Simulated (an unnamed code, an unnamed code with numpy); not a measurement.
## BN: Seebeck coefficient, 300 K against p-type doping, fitted and tested on a withheld row

System: BN, 1 B and 1 N in the cell, space group F-43m. Cell as run: a = 2.552, b = 2.552, c = 2.552 Å, angles 60.0, 60.0, 60.0°, 2 atoms. From the study “Band extrema and thermoelectric coefficients of BN”.

Method: DFT r2SCAN, scalar-relativistic, plane waves, PAW; PAW set soft_1 (unnamed code). Settings shared by all rows: cutoff 600 eV. At 300 K and 1e18 cm⁻³ the holes give a Lorenz number of 2.38e-8 V²/K², against 1.86e-8 for one parabolic band: non-parabolic or further bands raise it, and so does an edge that the interpolation resolves poorly, so the value is rough. Semilocal functionals usually give gaps that are too small, and light masses that are too light along with them. Without spin–orbit coupling the valence top is threefold; the coupling would split off one band and change the heavy-hole masses.

Boltzmann transport in rigid bands with a constant relaxation time, without phonon drag. Mean of the diagonal.

The table, with one value held back:

```csv
p-type doping (cm⁻³),"Seebeck coefficient, 300 K (μV/K)"
1.000e17,776.8
1.000e18,578.6
3.000e18,484.4
1.000e19,?
3.000e19,292.7
3.000e20,140.4
1.000e21,67.3
```

**Question.** Choose a law, fit it, and give the withheld Seebeck coefficient, 300 K (p-type doping = 1.000e19 cm⁻³).

**Law.** For a non-degenerate semiconductor the Seebeck coefficient moves by (k/e) ln 10 = 198 μV/K for each decade of carriers, a straight line in log10 n. Only rows with |S| over 200 μV/K (a picked bound, near the onset of degeneracy) and past any maximum of |S| are used. In symbols, S = c0 + c1 log10 n, with Seebeck coefficient, 300 K in μV/K.

**Fit.** Least squares on 4 rows: the means are 18.2385 for log10 n and 533.125 for the value; the sums about the means are Sxx = 3.18153 and Sxy = -622.025. So c1 = Sxy/Sxx = -195.511 and c0 = 533.125 − c1 × 18.2385 = 4098.96.

```csv
p-type doping (cm⁻³),log10 n,computed,fit,computed − fit
1.000e17,17,776.8,775.27,1.53
1.000e18,18,578.6,579.76,-1.16
3.000e18,18.477,484.4,486.50,-2.10
3.000e19,19.477,292.7,290.99,1.71
```

The slope is -196 μV/K a decade, 99 % of the non-degenerate 198.

**Prediction.** At p-type doping = 1.000e19 cm⁻³, log10 n = 19, so the law predicts 384.25 μV/K. The computed value is 382.3 μV/K, 1.95 below the prediction (0.5 % of it). The row lies between fitted rows, so this is an interpolation. The miss is about equal to the rms residual of the fit, 1.66.

Measured cost of this study's runs, whether or not they are used above (unnamed code, r2SCAN, BN, 2 atoms, cutoff 600 eV), all on 4 threads of AMD EPYC (Zen 3), shared host:

| run | k-mesh | dense mesh | runs | wall time |
| --- | --- | --- | --- | --- |
| SCF | 8×8×8 | – | 1 | 1.2 s |
| cell relaxation | 10×10×10 | – | 2 | 3 to 5.1 s each |
| SCF, dense-mesh levels and bands, from a saved state | 10×10×10 | 18×18×18 | 1 | 3.4 s |
| SCF and states at listed k-points, from a saved state | 10×10×10 | – | 1 | 2.6 s |

Each time is that of one step. Some steps read the files of earlier runs, which need not all be listed here.

[Launcher and loader lines and one remark on files are left out of these logs.]

[Logs are printed without paths, hosts, clocks, repeated set-up lines and the standing remarks that a program may print on its own settings, such as how far it seeks lower states.]

[Hosts, paths, dates, database ids (printed as entryN), source tags and the programs' standing remarks are cut or masked in the printed files.]
